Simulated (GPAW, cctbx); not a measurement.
# Bonding in TiBiTeS as X-rays see it

Aim: compute the bonding part of the density of TiBiTeS, find which reflections carry it, and see how it biases an ordinary refinement.

The cell comes from substitution in a known structure type and wasn't matched to any measured phase. All numbers below are calculated.

## Step 1: Relax the structure

The density hangs on the geometry, so cell and atoms are relaxed first, with the symmetry held. The cutoff is set higher than for the density because stress converges slowly with plane waves.

Settings: GPAW 26.7.0, PBE, 570 eV, 5×5×3 k-points (along the axes of the calculation cell), Fermi–Dirac width 0.1 eV, BFGS to 0.03 eV/Å.

```text
cell
1.0
     4.235000000    0.000000000    0.000000000
     0.000000000    4.235000000    0.000000000
     0.000000000    0.000000000    5.971000000
Bi Te Ti S
1 1 1 1
Direct
0.500000000 0.500000000 0.500000000
0.000000000 0.000000000 0.500000000
0.000000000 0.000000000 0.000000000
0.500000000 0.500000000 0.000000000
```

```console
$ OMP_NUM_THREADS=1 mpirun -n 4 gpaw python run.py > gpaw.log
```

```text
BFGS:    0      -18.260211        1.171415
BFGS:    1      -18.280741        1.157509
BFGS:    2      -18.440850        0.718247
BFGS:    3      -18.484765        0.342034
...
BFGS:    6      -18.495031        0.074609
BFGS:    7      -18.495944        0.033882
BFGS:    8      -18.496177        0.004651
cell  4.3244 4.3244 5.5668  90.00 90.00 90.00
volume 104.099 A^3, largest force 0.000 eV/A, largest stress 0.03 GPa
```

After 8 steps the volume has changed by -2.8 % and the energy by -0.236 eV; the largest stress left is 0.03 GPa. It took 95 s on 4 cores of Arm Neoverse N1 (shared host), peak memory 1 GiB.

Relaxed structure: P4/mmm (no. 123), a = 4.3244 Å, b = 4.3244 Å, c = 5.5668 Å, α = 90.00°, β = 90.00°, γ = 90.00°.

```
atom  mult.    x    y    z
 Bi1      1  1/2  1/2  1/2
 Te1      1    0    0  1/2
 Ti1      1    0    0    0
  S1      1  1/2  1/2    0
```

## Step 2: Density and charge transfer

X-rays see the whole electron density, so the PAW density is rebuilt with its core regions. Subtracting spherical free atoms from the same code cancels the cores and leaves the deformation density Δρ, the part due to bonding.

Settings: PBE, 450 eV, 6×6×4 k-points (along the axes of the calculation cell), Fermi–Dirac width 0.1 eV; primitive cell of 4 atoms.

```console
$ OMP_NUM_THREADS=1 mpirun -n 4 gpaw python run.py > gpaw.log
```

```text
|iter:   1|       0s |  -18.548423 | -0.07 |       |
|iter:   2|       2s |  -18.429019 | -1.60 | -1.23 |
|iter:   3|       4s |  -18.285606 | -2.66 | -1.35 |
...
|iter:   9|      15s |  -18.229371c| -6.04 | -3.69 |
|iter:  10|      16s |  -18.229399c| -7.33 | -4.34c|
|iter:  11|      17s |  -18.229389c| -7.50c| -4.66c|
```

```text
grid (48, 48, 56)  electrons 173.000  moved by bonding 0.776 e
deformation density beyond 0.5 A of the nuclei: max 0.235, min -0.331 e/A^3
atom        x       y       z   Voronoi charge  moment
Bi1    0.5000  0.5000  0.5000      0.196       0.00
Te2    0.0000  0.0000  0.5000     -0.079       0.00
Ti3    0.0000  0.0000  0.0000      0.149       0.00
S 4    0.5000  0.5000  0.0000     -0.267       0.00
mean inner potential of superposed free atoms 17.424 V
total magnetic moment 0.000 muB
```

Deformation density in a plane through the shortest contact of the Bi atom at the origin, in 0.01 e/Å³ (clipped at ±99); x from -1.6 to 4.4 Å, y from 2.4 down to -2.4 Å:

```text
  2   3   2  -2  -2  -2   2   3   2   2   1 -18   1   2   2   3
  0   1   1   1   1   1   1   1   0  -1  -4  -6  -3  -1   0   1
  0   0   1   2   4   2   1   0   0   0   0   0   0   0   0   0
  0  -1  -1   1   2   1  -1  -1   0   1   3   4   3   1   0  -1
  1  -1  -3   0   2   0  -3  -1   1   2   3   4   3   2   1  -1
  3  -1  -1  -2   .  -2  -1  -1   3   2  -2   .  -2   2   3  -1
  4   0   1   .   .   .   1   0   4   2   .   .   .   2   4   0
  3  -1  -1  -2   .  -2  -1  -1   3   2  -2   .  -2   2   3  -1
  1  -1  -3   0   2   0  -3  -1   1   2   3   4   3   2   1  -1
  0  -1  -1   1   2   1  -1  -1   0   1   3   4   3   1   0  -1
  0   0   1   2   4   2   1   0   0   0   0   0   0   0   0   0
  0   1   1   1   1   1   1   1   0  -1  -4  -6  -3  -1   0   1
  2   3   2  -2  -2  -2   2   3   2   2   1 -18   1   2   2   3
```

Atoms in or within 0.15 Å of the plane: Bi (0.0, 0.0), S (2.8, 0.0) Å. Dots mark points within about 0.45 Å of a nucleus; large values next to them are atomic features.

S gains most (-0.27 e) and Bi loses most (+0.20 e); S is the most electronegative element, but the order of the others doesn't follow electronegativity. Such charges fall far short of formal ones, since overlapping free atoms already put density on their neighbours. Along the shortest contact from the Bi atom at the map's origin, Bi–S at 2.78 Å, Δρ is +0.03 e/Å³ at the midpoint and highest, +0.05, 1.69 Å from Bi (points within 0.5 Å of a nucleus left out): little piles up between the atoms. At the midpoints of other shortest contacts it is +0.07 (Te–Ti, 2.78 Å), +0.04 (Bi–Te, 3.06 Å) and +0.01 (Ti–S, 3.06 Å) e/Å³. Point values carry grid noise of about 0.01 e/Å³. The run needed 11 iterations, 27 s.

## Step 3: From the density to structure factors

The Fourier components of Δρ, added to those of the free atoms, give the static X-ray structure factors; the Mott–Bethe relation turns them into the Fourier components V of the potential that fast electrons feel.

```text
static structure factors of the conventional cell: F in electrons, V (Mott-Bethe) in volts
   h  k  l      d  |F| table  |F| free   |F| DFT   change   |V| free  |V| DFT  change %
   0  0  1  5.5668    93.743    93.667    93.515   -0.153     4.547    4.755      4.6
   1  0  0  4.3244    24.903    24.811    24.788   -0.023     0.156    0.175     12.0
   1  0  1  3.4151    34.633    34.534    34.347   -0.187     1.266    1.362      7.6
   1  1  0  3.0578   146.535   146.507   146.760    0.253    10.907   10.803     -1.0
   0  0  2  2.7834   143.145   143.112   143.056   -0.056    10.195   10.214      0.2
   1  1  1  2.6801    85.836    85.866    85.766   -0.100     3.521    3.553      0.9
   1  0  2  2.3405    23.423    23.446    23.680    0.234     0.375    0.318    -15.0
   2  0  0  2.1622   132.891   132.866   132.886    0.020     8.261    8.257     -0.0
   1  1  2  2.0584   130.709   130.688   130.547   -0.141     7.893    7.919      0.3
   2  0  1  2.0155    80.575    80.600    80.505   -0.096     2.933    2.950      0.6
   2  1  0  1.9339    22.735    22.760    22.590   -0.170     0.369    0.397      7.6
   0  0  3  1.8556    78.786    78.800    78.950    0.150     2.759    2.736     -0.8
   2  1  1  1.8268    31.386    31.319    31.469    0.150     0.835    0.813     -2.6
   2  0  2  1.7075   121.928   121.920   121.791   -0.129     6.557    6.574      0.3
```

The largest X-ray change is +0.25 e on 110, 0.2 % of |F|. For electrons V goes as (Z − F)/g², so a change of F counts against Z − F, which is small at low angle and wherever the atoms' terms cancel: |V| of 102 moves by -15.0 % (0.38 to 0.32 V) against +1.0 % in |F|. The last three rows still change by up to 0.15 e; the table stops while the angles are still low. The tabulated Hartree–Fock atoms differ from the free DFT atoms by up to 0.10 e, so the choice of reference atom matters too.

## Step 4: Convergence

Cutoff and k-mesh: one is changed at a time, to find what the result needs.

| run | ΔF 110 (e) | ΔF 102 (e) | ΔF 101 (e) | q(S) (e) | moved (e) | time |
| --- | --- | --- | --- | --- | --- | --- |
| 450 eV 6×6×4 | +0.253 | +0.234 | -0.187 | -0.267 | 0.776 | 27 s |
| 250 eV 6×6×4 | +0.243 | +0.234 | -0.191 | -0.265 | 0.764 | 16 s |
| 350 eV 6×6×4 | +0.249 | +0.234 | -0.189 | -0.268 | 0.772 | 24 s |
| 750 eV 6×6×4 | +0.254 | +0.234 | -0.186 | -0.267 | 0.779 | 48 s |
| 450 eV 2×2×2 | +0.200 | +0.306 | -0.290 | -0.302 | 0.802 | 18 s |
| 450 eV 3×3×2 | +0.272 | +0.234 | -0.220 | -0.305 | 0.801 | 34 s |

Within 0.01 e of the base on all three: 350 eV 6×6×4 and 750 eV 6×6×4. The largest error, 0.103 e, comes with 450 eV 2×2×2. Times are from shared hosts.

## Step 5: What a spherical-atom refinement makes of it

Routine crystallography fits spherical atoms. To see the bias, intensities are simulated from tabulated atoms plus the DFT change ΔF, so that bonding alone can misfit (6798 reflections of the full sphere, merged to the counts below, to 0.4 Å, 1 % proportional noise plus counting noise, assumed isotropic U as listed, Δρ smeared by the mean U) and refined with cctbx over different ranges.

```csv
range,data,R1,GooF,U Bi1 (true 0.0067),U Te1 (true 0.0081),U Ti1 (true 0.011),U S1 (true 0.0122),largest shift (Å),"Δρ max, min (e/Å³)"
all data,556,0.0036,1.00,0.0067,0.0081,0.0110,0.0122,0.0000,"0.35, -0.40"
"low resolution, d > 0.84",78,0.0027,1.05,0.0068,0.0082,0.0111,0.0123,0.0000,"0.13, -0.14"
"high order, d < 0.75",452,0.0041,0.99,0.0067,0.0081,0.0110,0.0122,0.0000,"0.25, -0.37"
"occupancies free, d > 0.7",123,0.0027,1.02,0.0067,0.0081,0.0112,0.0121,0.0000,"0.14, -0.14"
```

With all data GooF is 1.00, so at this noise the bonding hardly shows; the top residual peak, near noise level, lies 1.41 Å from Ti and 1.59 Å from Te, between them. No U is off by more than 3 s.u. at low resolution. Symmetry fixes every coordinate, so the shifts are zero by construction. With Bi1 held at 1 and the scale free, the other occupancies refine to Te1 1.000(0.001), Ti1 1.003(0.003) and S1 0.999(0.004), within three s.u. of full.

## Step 6: Answer

Bonding moves 0.78 e in the primitive cell of TiBiTeS and changes the structure factors of the conventional cell in the table above by at most 0.25 e (110, 0.2 %), and among reflections above 2 % of the strongest by up to 1.0 % (102). The shortest bond, Bi–S, has Δρ = +0.03 e/Å³ at its midpoint. Within 0.01 e of the base on all three: 350 eV 6×6×4 and 750 eV 6×6×4. The largest error, 0.103 e, comes with 450 eV 2×2×2. With all data GooF is 1.00, so at this noise the bonding hardly shows. Limits: static density, frozen cores, no spin–orbit coupling; no Hubbard U on Ti.

[Outputs are excerpts: Python notices, other lines and further rows are left out; steps that failed or that the build refused (PBEsol, TPSS) are not shown.]

[Logs are printed without paths, hosts, clocks, repeated set-up lines and the standing remarks that a program may print on its own settings, such as how far it seeks lower states.]
